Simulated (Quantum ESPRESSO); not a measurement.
System: CdF2 (invented, CdI2 type), space group P-3m1.

```xyz
3
Lattice="3.5467 0.0000 0.0000 -1.7734 3.0716 0.0000 0.0000 0.0000 4.6361" Properties=species:S:1:pos:R:3 pbc="T T T"
Cd    0.0000    0.0000    0.0000
F     0.0000    2.0477    1.0022
F     1.7734    1.0239    3.6339
```

Method: DFT PBE, scalar-relativistic, plane waves, GBRV ultrasoft pseudopotentials (Quantum ESPRESSO 7.5). Settings: cutoff 45 Ry, 9×9×4 k-mesh, fixed occupations, response threshold 1.00e-16, field response on, q point (0, 0, 0). Semilocal functionals usually give gaps that are too small, and light masses that are too light along with them. Spin–orbit coupling is left out, which can shift and split bands of the heavier elements. The structure was built on a prototype and is not known to exist; its stability against other structures was not tested.

Question: Give the Born charge (rows field, columns displacement), before the sum rule at this level of theory.

Neutrality makes the Born charges add up to zero. The most electronegative element, F, alone carries negative charge. Symmetry leaves 2 kinds of site among the 3 atoms, and equivalent atoms share their principal values. Mean Born charge (rows field, columns displacement), before the sum rule: Cd1 2.21, F2 -1.10 e.

Born charge (rows field, columns displacement), before the sum rule (e), principal values of the symmetric part by kind of site:

| atom | atoms with these values | low | middle | high | mean |
| --- | --- | --- | --- | --- | --- |
| Cd1 | 1 | 1.51 | 2.56 | 2.56 | 2.21 |
| F2 | 2 | -1.28 | -1.28 | -0.76 | -1.10 |

In full for F2:

```
-1.28  0.00  0.00
 0.00 -1.28  0.00
 0.00  0.00 -0.76
```

Measured cost of this study's runs, whether or not they are used above (PBE, CdF2, 3 atoms, cutoff 45 Ry), on shared hosts:

| program | run | k-mesh | dense mesh | hardware | runs | wall time |
| --- | --- | --- | --- | --- | --- | --- |
| Quantum ESPRESSO's pw.x | SCF | 6×6×4 | – | 4 MPI ranks of Arm Neoverse V1 | 1 | 3.7 s |
| Quantum ESPRESSO's pw.x | cell relaxation | 9×9×4 | – | 4 MPI ranks of Arm Neoverse V1 | 1 | 95 s |
| Quantum ESPRESSO's pw.x | SCF | 9×9×4 | – | 4 MPI ranks of Arm Neoverse V1 | 1 | 7.9 s |
| Quantum ESPRESSO's pw.x | states at fixed density | 18×18×10 | 18×18×10 | 4 MPI ranks of Arm Neoverse V1 | 1 | 45 s |
| Quantum ESPRESSO's pw.x | bands at fixed density | – | – | 4 MPI ranks of Arm Neoverse V1 | 8 | 1.3 to 20 s each |
| Quantum ESPRESSO's pw.x | relaxation of atoms | 6×6×4 | – | 4 MPI ranks of Arm Neoverse V1 | 6 | 18 to 32 s each |
| Quantum ESPRESSO's ph.x | phonons by linear response | 9×9×4 | – | 4 MPI ranks of Arm Neoverse V1 | 1 | 2.9 min |
| Quantum ESPRESSO's dynmat.x | zone-centre modes, IR and Raman | 9×9×4 | – | 1 thread of Arm Neoverse V1 | 3 | 0.45 to 0.46 s each |

Each time is that of one step. Some steps read the files of earlier runs, which need not all be listed here.

[Launcher and loader lines and one remark on files are left out of these logs.]

[Logs are printed without paths, hosts, clocks, repeated set-up lines and the standing remarks that a program may print on its own settings, such as how far it seeks lower states.]

[Hosts, paths, dates, database ids (printed as entryN), source tags and the programs' standing remarks are cut or masked in the printed files.]
